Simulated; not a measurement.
**Quasiparticle gap of CF/CF (chair bilayer)**

Aim: the quasiparticle gap of CF/CF (chair bilayer), starting from PBEsol.

Calculated with an electronic-structure code; PBEsol, then G0W0 on it, plane waves, PAW.

**1. The starting structure**

The cell holds 8 atoms: 4 C and 4 F. Its edges and angles: a = 2.610 Å, b = 2.610 Å, c = 45.600 Å, α = 90.0°, β = 90.0°, γ = 120.0°. Regions: layer 1 (CF), 4 atoms (2 C and 2 F); layer 2 (CF), 4 atoms (2 C and 2 F). Vacuum lies along c.

The start is a generated structure, not a measured one. The Coulomb interaction is cut off across the vacuum.

The logs state that the PAW files were generated under PBE.

**2. Relaxing the structure**

The structure is relaxed first.

This step: DFT, PBEsol-D3(BJ), plane waves, PAW; PAW set soft_1.

File input.yaml:

```yaml
crystal:
  lattice:
    - [2.61, 0.0, 0.0]
    - [-1.305, 2.2603263039, 0.0]
    - [0.0, 0.0, 45.6]
  atoms:
    - { symbol: C, position: [0.3333333333, 0.6666666667, 0.4401315789] }
    - { symbol: C, position: [0.6666666667, 0.3333333333, 0.4291666667] }
    - { symbol: F, position: [0.3333333333, 0.6666666667, 0.4703947368] }
    - { symbol: F, position: [0.6666666667, 0.3333333333, 0.3989035087] }
    - { symbol: C, position: [0.3333333333, 0.6666666667, 0.5708333333] }
    - { symbol: C, position: [0.6666666667, 0.3333333333, 0.5598684211] }
    - { symbol: F, position: [0.3333333333, 0.6666666667, 0.6010964913] }
    - { symbol: F, position: [0.6666666667, 0.3333333333, 0.5296052632] }
  periodic: [true, true, false]
kpoints:
  mp_grid: { grid: [9, 9, 1] }
hamiltonian:
  xc: pbesol
  dispersion: d3bj
  pseudopotentials: { kind: paw, paw: { folder: soft_1 }, xc_functional: pbe }
scf:
  occupations: { method: fermi_dirac, width: 0.02 }
relax:
  f_tol: 0.01
  max_steps: 100
  cell: {}
output:
  write_density: true
  write_potential: true
  elf: true
  volumetric_format: npy
```

Launch:

```console
dft run input.yaml --threads 4 --pin off --max-ram 17510MiB --backend cpu --events-out ev --progress --plain --runs-dir out
```

Numbers of over 12 decimals in the logs are rounded to 6 here.

What it wrote:

```text
Engine: dft, aarch64-unknown-linux-gnu
Pseudopotentials: kind: paw
Pseudopotential: C, paw, valence charge 4, recommended cutoff 420 eV (normal), soft_1/C.paw
Pseudopotential: F, paw, valence charge 7, recommended cutoff 420 eV (normal), soft_1/F.paw
Functional definition: PBEsol
  exchange = pbesol_x
  correlation = pbesol_c
Crystal: 8 atoms, lattice volume = 269.015 Å³
Basis set: ecut = 420 eV, 5391 PW (Γ), exchange–correlation on 36×36×640 points (8 copies of the dense FFT grid, shifted against one another)
Bands: 30, of which v1, the nominal top of the filled ones, is band 22 counted from 1 (21 counted from 0)
Symmetry: 12 space group operations
Space group: P-3m1 (ITA 164), of the structure as read, at distance tolerance 6.5e-5 Å
k-points: 12 of 81
Non-local potential: C, projectors of the file, l = 0: 2, l = 1: 2, l = 2: 1
Non-local potential: F, projectors of the file, l = 0: 2, l = 1: 2, l = 2: 1
PAW form: soft (Blöchl's): semilocal exchange-correlation on the pseudo side does not see the compensation charge
PAW frozen core: C, regenerated for the run's functional, and the local potential with it (the file was generated under x = pbe(κ = 0.804, μ = 0.219515), c = pbe(β = 0.066725))
PAW frozen core: F, regenerated for the run's functional, and the local potential with it (the file was generated under x = pbe(κ = 0.804, μ = 0.219515), c = pbe(β = 0.066725))
PAW one-centre angular grid: C, 110 points (default); XC on 64 Gauss nodes
PAW one-centre angular grid: F, 110 points (default); XC on 64 Gauss nodes
Initial density: superposition of atomic densities (neutral atoms: chi_scale 0, normalization atom)
Initial wavefunctions: pseudopotential atomic-orbital guess
Functional: x = pbesol(κ = 0.804, μ = 0.123457), c = pbesol(β = 0.046)
SCF iter   1: F=—  HF=-4186.275514 eV  |F-HF|=—  |Δ(HF+E_count)|=         —  Δρ=6.16e-2  dr2=4.44e0  ethr=3.10e-3  ⟨swp⟩=11.7  Hψ=2522  notcnv=0
preconditioner: auto → Resta (q_TF=auto, 2.018 Å⁻¹)  ε∞=1.7  [insulator: Δε(μ)=3.477 eV  Ē_g=18.574 eV  σ=0.020 eV  W_gap=1.00  n_scr=28 (ndim 8)  ℏωp=15.0 eV  f_vac=0.738  D(μ)=0.00/eV (n_scr^D=0)  ε∞_Penn≈1.7  vacuum switching on, ρ_ref=2.5e-2 e/Å³]
SCF iter   2: F=—  HF=-4185.092221 eV  |F-HF|=—  |Δ(HF+E_count)|=    1.18e0  Δρ=2.92e-2  dr2=8.15e-1  ethr=3.10e-3  ⟨swp⟩=2.7  Hψ=791  notcnv=0  defer=38
SCF iter   3: F=—  HF=-4184.924367 eV  |F-HF|=—  |Δ(HF+E_count)|=   1.68e-1  Δρ=1.17e-2  dr2=2.22e-1  ethr=1.85e-3  ⟨swp⟩=3.8  Hψ=835  notcnv=0  defer=40
SCF iter   4: F=—  HF=-4184.878135 eV  |F-HF|=—  |Δ(HF+E_count)|=   4.62e-2  Δρ=1.46e-3  dr2=2.25e-3  ethr=5.05e-4  ⟨swp⟩=3.3  Hψ=791  notcnv=0  defer=40
SCF iter   5: F=—  HF=-4184.878212 eV  |F-HF|=—  |Δ(HF+E_count)|=   7.77e-5  Δρ=3.05e-4  dr2=1.94e-4  ethr=5.12e-6  ⟨swp⟩=3.6  Hψ=974  notcnv=0  defer=40
SCF iter   6: F=—  HF=-4184.878209 eV  |F-HF|=—  |Δ(HF+E_count)|=   3.75e-6  Δρ=1.95e-4  dr2=1.23e-4  ethr=4.40e-7  ⟨swp⟩=3.2  Hψ=719  notcnv=0  defer=40
SCF iter   7: F=—  HF=-4184.878191 eV  |F-HF|=—  |Δ(HF+E_count)|=   1.80e-5  Δρ=5.45e-5  dr2=7.33e-6  ethr=2.79e-7  ⟨swp⟩=2.7  Hψ=477  notcnv=0  defer=40
SCF iter   8: F=—  HF=-4184.878273 eV  |F-HF|=—  |Δ(HF+E_count)|=   8.23e-5  Δρ=1.46e-5  dr2=3.46e-7  ethr=1.67e-8  ⟨swp⟩=3.1  Hψ=727  notcnv=0  defer=40
SCF iter   9: F=-4184.878273 eV  HF=-4184.878273 eV  |F-HF|=4.69e-9  |Δ(HF+E_count)|=   3.42e-8  Δρ=5.94e-6  dr2=3.52e-8  ethr=2.27e-10  ⟨swp⟩=13.5  Hψ=3280  notcnv=0
SCF 1 converged in 9 iterations: F = -4184.878273 eV  dr2 = 3.52e-8
  greatest PAW one-centre occupation: 0.933 electrons in one spin orbital (limit 2), on the F atom at site 7 (counted from 0), in its partial waves of l = 0
relax step   1: F+E_penalty+E_count = -4184.87827283 eV  Δ(F+E_penalty+E_count) = +0.000e0 eV  max|allowed force component| = 7.384e-1 eV/Å  Δτ_max = 0.0000 Å  P = -6.776 N/m  Ω = 269.015 Å³  fix = [c, alpha, beta]  reactions: c -0.000 N/m  (9 SCF iters, dr2 threshold 1.00e-7 eV, accepted)
[... from here on, the SCF cycles and remarks between the steps are left out ...]
relax step   2: F+E_penalty+E_count = -4184.93335183 eV  Δ(F+E_penalty+E_count) = -5.508e-2 eV  max|allowed force component| = 2.570e-1 eV/Å  Δτ_max = 0.0316 Å  P = -3.026 N/m  Ω = 265.444 Å³  energy of the carried Pulay correction = +4.512e-3 eV  fix = [c, alpha, beta]  reactions: c -0.000 N/m  (6 SCF iters, dr2 threshold 8.00e-7 eV, accepted)
relax step   3: F+E_penalty+E_count = -4184.94660429 eV  Δ(F+E_penalty+E_count) = -1.325e-2 eV  max|allowed force component| = 1.810e-2 eV/Å  Δτ_max = 0.0246 Å  P = +0.576 N/m  Ω = 262.096 Å³  energy of the carried Pulay correction = +8.798e-3 eV  fix = [c, alpha, beta]  reactions: c +0.000 N/m  (7 SCF iters, dr2 threshold 8.00e-7 eV, accepted)
relax step   4: F+E_penalty+E_count = -4184.94613915 eV  Δ(F+E_penalty+E_count) = +4.651e-4 eV  max|allowed force component| = 1.322e-2 eV/Å  Δτ_max = 0.0056 Å  P = -0.015 N/m  Ω = 262.664 Å³  energy of the carried Pulay correction = +8.067e-3 eV  fix = [c, alpha, beta]  reactions: c -0.000 N/m  (6 SCF iters, dr2 threshold 2.24e-7 eV, accepted)
relax step   5: F+E_penalty+E_count = -4184.94618252 eV  Δ(F+E_penalty+E_count) = -4.337e-5 eV  max|allowed force component| = 3.649e-3 eV/Å  Δτ_max = 0.0024 Å  P = -0.001 N/m  Ω = 262.644 Å³  energy of the carried Pulay correction = +8.093e-3 eV  fix = [c, alpha, beta]  reactions: c -0.000 N/m  (6 SCF iters, dr2 threshold 1.09e-8 eV, accepted)
relax step   6: F+E_penalty+E_count = -4184.93952175 eV  Δ(F+E_penalty+E_count) = +6.661e-3 eV  max|allowed force component| = 3.313e-3 eV/Å  Δτ_max = 0.0000 Å  P = -0.307 N/m  Ω = 262.644 Å³  fix = [c, alpha, beta]  reactions: c -0.000 N/m  stress off target by 3.07e-1 N/m on what of the cell is left free  SCF on the basis re-selected at this cell (its energy is not comparable with the rows above)  (7 SCF iters)
relax step   7: F+E_penalty+E_count = -4184.93995441 eV  Δ(F+E_penalty+E_count) = -4.327e-4 eV  max|allowed force component| = 1.174e-2 eV/Å  Δτ_max = 0.0048 Å  P = +0.012 N/m  Ω = 262.348 Å³  energy of the carried Pulay correction = +3.710e-4 eV  fix = [c, alpha, beta]  reactions: c +0.000 N/m  (6 SCF iters, dr2 threshold 6.36e-8 eV, accepted)
relax step   8: F+E_penalty+E_count = -4184.93994647 eV  Δ(F+E_penalty+E_count) = +7.939e-6 eV  max|allowed force component| = 1.009e-4 eV/Å  Δτ_max = 0.0008 Å  P = +0.000 N/m  Ω = 262.357 Å³  energy of the carried Pulay correction = +3.591e-4 eV  fix = [c, alpha, beta]  reactions: c +0.000 N/m  (6 SCF iters, dr2 threshold 8.61e-9 eV, accepted)
relax step   9: F+E_penalty+E_count = -4184.93963095 eV  Δ(F+E_penalty+E_count) = +3.155e-4 eV  max|allowed force component| = 1.286e-4 eV/Å  Δτ_max = 0.0000 Å  P = -0.006 N/m  Ω = 262.357 Å³  fix = [c, alpha, beta]  reactions: c -0.000 N/m  stress off target by 5.79e-3 N/m on what of the cell is left free  SCF on the basis re-selected at this cell (its energy is not comparable with the rows above)  (6 SCF iters)
basis re-selected at this cell: Δ(F+E_penalty+E_count) = +3.155e-4 eV, ΔP = -0.006 N/m vs the last step (what re-selecting the basis moved, of the pressure what is left beyond the Pulay correction that the steps carried, after the strain that the cell walked since its last selection, with what the two solves' SCF thresholds leave and, on support functions, any second-order correction that the steps lacked; it is no m [...]
WARN: The output density's exchange-correlation potential varies sharply where the density is thin. Do not read a vacuum level from v_tot or v_xc, or from such a field of the output density. On a cell that repeats whose density bears no net charge and no dipole along the vacuum's axis use v_es (v_loc + v_h of the components); under efield.dipole_correction with no amplitude use v_es + v_field, which holds any externa [...]
SCF converged after 6 iterations
Free energy (F): -4184.939631 eV
Harris-Foulkes:  -4184.939631 eV  (|F-HF|=1.16e-10)
Internal energy: -4184.939631 eV  (E = F + TS)
E sigma→0 (E₀):  -4184.939631 eV
Fermi energy:    -6.080663 eV
--- Per-component energies (eV) ---
  E_band       = -766.015486
  E_kinetic    = 1138.645314
  E_local      = -236652.416723  (includes V_loc(G=0)·N_el)
  E_nonlocal   = 441.848329
  E_hartree    = 117622.591352
  E_xc         = -487.863596
  E_vxc        = -619.635255  (∫ρ·V_xc dr)
  E_paw        = -1174.958496  (= ΣΔE_a)
  E_vpaw       = -319.642690  (= ΣTr[D̂ρ^β])
  E_aug_tail   = 0.002759  (compensation charges beyond the density's cutoff)
  E_ewald      = 114927.343916
  E_disp       = -0.386658  (pairwise vdW)
  E_core_change = 0.254173  (= ΣΔE_core)
  E_smearing   = -0.000000  (= −TS)
  E_closure    = 0.000000  (closes the sum)
  Σ components = -4184.939631   (vs F -4184.939631, Δ=0.00e0)
--- Forces (eV/Å), atoms counted from 1 ---
  atom   1  C     -0.00000000    -0.00000000    -0.00001317
  atom   2  C     -0.00000000     0.00000000    -0.00005971
  atom   3  F      0.00000000     0.00000000    -0.00001520
  atom   4  F     -0.00000000    -0.00000000     0.00012862
  atom   5  C     -0.00000000    -0.00000000     0.00005971
  atom   6  C      0.00000000     0.00000000     0.00001317
  atom   7  F      0.00000000     0.00000000    -0.00012862
  atom   8  F     -0.00000000    -0.00000000     0.00001520
  max |Σ_I F_I| component: 7.63e-17 eV/Å
--- 2D stress c σ (N/m, compression-positive) ---
       -0.005794       0.000000      -0.000000
        0.000000      -0.005794       0.000000
       -0.000000       0.000000      -0.000000
  P = ½ c Tr σ = -0.0058 N/m
--- Band table (eV; the first three rows and the last of 12) ---
  k-point 0: bands = [... 18 lower, -7.5770, -7.5770, -7.5698, -7.5698, -4.6160, -4.3302, -0.1663, -0.1572, ... 4 higher]
  k-point 1: bands = [... 18 lower, -8.3587, -8.3507, -7.8681, -7.8577, -4.0003, -3.7218, -0.0820 (-0.0820°), -0.0502 (-0.0502°), ... 4 higher]
  k-point 2: bands = [... 18 lower, -9.7958, -9.7682, -8.4016, -8.3840, -3.0787, -2.8948, 0.1527 (0.1528°), 0.2960 (0.2961°), ... 4 higher]
  k-point 11: bands = [... 18 lower, -11.3440, -11.3440, -10.7654, -10.6859, 1.3839, 1.3839, 1.4447, 1.4447, ... 4 higher]
  ° read free of the cell's end (the report's vacuum.weakly_bound_levels)
--- Relaxed structure (7 steps of the walk, 7 accepted, 2 SCFs on fresh bases) ---
  F+E_penalty+E_count = -4184.93963095 eV   max|allowed force component| = 1.286e-4 eV/Å   (the final SCF, on the basis selected at the relaxed cell)
  cell:  # Å, volume = 262.3574 Å³
    - [2.577502, 0.0, 0]
    - [-1.288751, 2.232182, 0]
    - [0, 0, 45.6]
  atoms:
    - { symbol: C, position: [0.333333, 0.666667, 0.441101] }
    - { symbol: C, position: [0.666667, 0.333333, 0.430284] }
    - { symbol: F, position: [0.333333, 0.666667, 0.470996] }
    - { symbol: F, position: [0.666667, 0.333333, 0.400383] }
    - { symbol: C, position: [0.333333, 0.666667, 0.569716] }
    - { symbol: C, position: [0.666667, 0.333333, 0.558899] }
    - { symbol: F, position: [0.333333, 0.666667, 0.599617] }
    - { symbol: F, position: [0.666667, 0.333333, 0.529004] }
```

Wall time 12 s (4 threads of Arm Neoverse V2, shared host); peak memory 0.6 GiB; 44 s of CPU time.

The steps of the relaxation:

```
step  energy less that of the first step (eV)  largest force component (eV/Å)  volume (Å³)
   1                                   0.0000                          0.7384       269.01
   2                                  -0.0551                          0.2570       265.44
   3                                  -0.0683                          0.0181       262.10
   4                                  -0.0679                          0.0132       262.66
   5                                  -0.0679                          0.0036       262.64
  6*                                  -0.0612                          0.0033       262.64
   7                                  -0.0617                          0.0117       262.35
   8                                  -0.0617                          0.0001       262.36
  9*                                  -0.0614                          0.0001       262.36
```

Relaxation steps marked * repeat the geometry before them on a plane-wave basis chosen anew for their cell, so energy and pressure can jump there.

Forces are held to the 12 operations that the run works with; a distortion that breaks them can't arise in this run.

```
cell as run  before  after  change
      a (Å)   2.610  2.578  -1.2 %
      b (Å)   2.610  2.578  -1.2 %
```

The atoms that moved most (Å, along periodic axes as changes of fractional coordinates times the final cell, across vacuum about the mean position):

```
atom     dx     dy      dz  length
  F7  0.000  0.000  -0.067   0.067
  F4  0.000  0.000   0.067   0.067
  C2  0.000  0.000   0.051   0.051
  C5  0.000  0.000  -0.051   0.051
  C6  0.000  0.000  -0.044   0.044
  C1  0.000  0.000   0.044   0.044
  F3  0.000  0.000   0.027   0.027
  F8  0.000  0.000  -0.027   0.027
```

The program's warnings for this run: xc potential rough in thin density.

**3. The PBEsol band structure**

Levels along a band path and on the mesh show where this functional puts the band edges.

This step: DFT, PBEsol, plane waves, PAW; PAW set soft_1.

The cell differs from the one that the last finished run ended in (c 45.600 → 41.400 Å).

File input.yaml:

```yaml
crystal:
  lattice:
    - [2.5775015636, 0.0, 0.0]
    - [-1.2887507818, 2.2321818324, 0.0]
    - [0.0, 0.0, 41.4]
  atoms:
    - { symbol: C, position: [0.3333333333, 0.6666666667, 0.4351258358] }
    - { symbol: C, position: [0.6666666667, 0.3333333333, 0.4232116467] }
    - { symbol: F, position: [0.3333333333, 0.6666666667, 0.4680534723] }
    - { symbol: F, position: [0.6666666667, 0.3333333333, 0.3902764968] }
    - { symbol: C, position: [0.3333333333, 0.6666666667, 0.5767883533] }
    - { symbol: C, position: [0.6666666667, 0.3333333333, 0.5648741642] }
    - { symbol: F, position: [0.3333333333, 0.6666666667, 0.6097235032] }
    - { symbol: F, position: [0.6666666667, 0.3333333333, 0.5319465277] }
  periodic: [true, true, false]
kpoints:
  mp_grid: { grid: [9, 9, 1] }
  band_path:
    path:
      - [0, 0, 0]
      - [0.5, 0, 0]
      - [0.3333333333333, 0.3333333333333, 0]
      - [0, 0, 0]
    npoints: 10
hamiltonian:
  xc: pbesol
  pseudopotentials: { kind: paw, paw: { folder: soft_1 }, xc_functional: pbe }
scf:
  occupations: { method: fermi_dirac, width: 0.02 }
  n_extra_bands: 6
output:
  eigenvalues: true
  forces: true
  stress: true
  write_density: true
  write_potential: true
  elf: true
  volumetric_format: npy
```

What it wrote:

```text
[...]
Crystal: 8 atoms, lattice volume = 238.193 Å³
Basis set: ecut = 420 eV, 4765 PW (Γ), exchange–correlation on 36×36×576 points (8 copies of the dense FFT grid, shifted against one another)
Bands: 28, of which v1, the nominal top of the filled ones, is band 22 counted from 1 (21 counted from 0)
Symmetry: 12 space group operations
[...]
k-points: 12 of 81
[...]
SCF iter   1: F=—  HF=-4186.014452 eV  |F-HF|=—  |Δ(HF+E_count)|=         —  Δρ=6.63e-2  dr2=4.53e0  ethr=3.10e-3  ⟨swp⟩=11.5  Hψ=2433  notcnv=0
[...]
SCF iter   9: F=-4184.552895 eV  HF=-4184.552895 eV  |F-HF|=4.03e-9  |Δ(HF+E_count)|=   2.33e-7  Δρ=4.97e-6  dr2=3.89e-8  ethr=2.27e-10  ⟨swp⟩=26.2  Hψ=3942  notcnv=0
SCF 1 converged in 9 iterations: F = -4184.552895 eV  dr2 = 3.89e-8
[...]
NSCF: frozen V_eff on 31 k-points
[...]
SCF converged after 9 iterations
Free energy (F): -4184.552895 eV
[...]
Internal energy: -4184.552895 eV  (E = F + TS)
E sigma→0 (E₀):  -4184.552895 eV
Fermi energy:    -6.080768 eV
[...]
--- Forces (eV/Å), atoms counted from 1 ---
  atom   1  C      0.00000000    -0.00000000    -0.00954116
  atom   2  C      0.00000000     0.00000000    -0.01071957
  atom   3  F      0.00000000     0.00000000    -0.00385014
  atom   4  F     -0.00000000    -0.00000000    -0.01134022
  atom   5  C     -0.00000000    -0.00000000     0.01071957
  atom   6  C     -0.00000000     0.00000000     0.00954116
  atom   7  F      0.00000000     0.00000000     0.01134022
  atom   8  F      0.00000000    -0.00000000     0.00385014
  max |Σ_I F_I| component: 5.64e-18 eV/Å
--- 2D stress c σ (N/m, compression-positive) ---
        1.091232      -0.000000       0.000000
        0.000000       1.091232       0.000000
        0.000000       0.000000       0.000000
  P = ½ c Tr σ = 1.0912 N/m
--- Band table (eV; the first three rows and the last of 12) ---
  k-point 0: bands = [... 18 lower, -7.5771, -7.5771, -7.5699, -7.5699, -4.6161, -4.3303, -0.1577, -0.1481, ... 2 higher]
  k-point 1: bands = [... 18 lower, -8.3588, -8.3508, -7.8683, -7.8578, -4.0005, -3.7220, -0.0819 (-0.0822°), -0.0500 (-0.0504°), ... 2 higher]
  k-point 2: bands = [... 18 lower, -9.7959, -9.7683, -8.4018, -8.3842, -3.0789, -2.8949, 0.1526 (0.1526°), 0.2959 (0.2959°), ... 2 higher]
  k-point 11: bands = [... 18 lower, -11.3442, -11.3442, -10.7655, -10.6860, 1.3836, 1.3836, 1.4446, 1.4446, ... 2 higher]
  ° read free of the cell's end (the report's vacuum.weakly_bound_levels)
```

The job ended after 2.8 s (4 threads; peak memory 0.56 GiB; 10 s of CPU time).

This step gave:

```yaml
filled_bands: 22
gap: 2.954 eV
valence_top_at: Γ
conduction_bottom_at: Γ
least_direct_gap: 2.954 eV
cell_height: 41.4 Å
thickness_between_outer_atoms: 9.085 Å
ionisation_potential_top_face: 7.569 eV
electron_affinity_top_face: 4.616 eV
```

Over mesh and path the gap is 2.954 eV, direct, at k = Γ. The program's warnings for this run: xc potential rough in thin density.

The electronic bands at the labelled points (eV, zero at the top of the highest nominally filled band):

```
  point  band 19  band 20  band 21  band 22  band 23  band 24  band 25  band 26
      Γ    -0.01    -0.01     0.00     0.00     2.95     3.24     7.41     7.42
halfway    -2.58    -2.54    -0.95    -0.94     4.67     4.82     7.82     7.99
      M    -3.73    -3.70    -1.51    -1.48     5.33     5.36     8.80     8.88
halfway    -3.89    -3.82    -2.31    -2.27     7.31     7.35     9.05     9.23
      K    -3.77    -3.77    -3.20    -3.12     8.95     8.95     9.01     9.01
halfway    -2.60    -2.57    -1.61    -1.58     5.52     5.69     8.84     8.90
      Γ    -0.01    -0.01     0.00     0.00     2.95     3.24     7.42     7.42
```

ELF in the ca plane at fractional y = 0.333, with atoms of C and F within 0.2 Å of it. It is the smooth field of the valence electrons, not physical close to the nuclei.

Values, 5 rows by 16 columns, each cell a mean:
```
0.00 0.00 0.00 0.00 0.00 0.01 0.39 0.76 0.52 0.50 0.14 0.06 0.45 0.72 0.55 0.41
0.00 0.00 0.00 0.00 0.00 0.01 0.46 0.66 0.38 0.32 0.02 0.01 0.52 0.65 0.31 0.29
0.00 0.00 0.00 0.00 0.00 0.01 0.38 0.75 0.52 0.51 0.18 0.08 0.43 0.70 0.56 0.42
0.00 0.00 0.00 0.00 0.00 0.00 0.08 0.24 0.35 0.49 0.55 0.29 0.10 0.22 0.43 0.42
0.00 0.00 0.00 0.00 0.00 0.00 0.09 0.26 0.35 0.49 0.55 0.29 0.11 0.24 0.44 0.42
```
Columns run along c (16.0 Å, from fractional 0.21 to 0.60 of the cell), rows up along a (2.6 Å). Atoms in or near the plane, at fractional coordinates: C at (0.42, 0.67), F at (0.39, 0.67), C at (0.56, 0.67), F at (0.53, 0.67).

Electrostatic potential energy in the ca plane at fractional y = 0.333, with atoms of C and F within 0.2 Å of it. With pseudopotentials it is smooth inside the atoms' cores, unlike the true potential.

Ten even steps from '0' (-56 eV) to '9' (0 eV), each cell a mean:
```
99999999999999999997567546889999999756754688
99999999999999999983124003789999998311410278
99999999999999999972002001789999998200300168
99999999999999999984235114789999999422520378
99999999999999999998678656889999999867865688
99999999999999999999998877788899999999887778
99999999999999999999999877788899999999987778
99999999999999999999998877789999999999887778
```
Columns run along c (16.0 Å, from fractional 0.21 to 0.60 of the cell; values clipped at the 3rd and 97th percentile), rows up along a (2.6 Å). Atoms in or near the plane, at fractional coordinates: C at (0.42, 0.67), F at (0.39, 0.67), C at (0.56, 0.67), F at (0.53, 0.67).

(Continued in part 2 of 2.)

[Paths, hosts, dates, memory and timing lines, banners, echoed tables and standing remarks are left out of the program output.]

[Logs are printed without paths, hosts, clocks, repeated set-up lines and the standing remarks that a program may print on its own settings, such as how far it seeks lower states.]

[Runs of the session that timed out or met a known fault of the program may be left out.]

[Cells called generated may have been cut or substituted from an entry of the Crystallography Open Database or the Materials Project.]

[Hosts, paths, dates, database ids (printed as entryN), source tags and the programs' standing remarks are cut or masked in the printed files.]
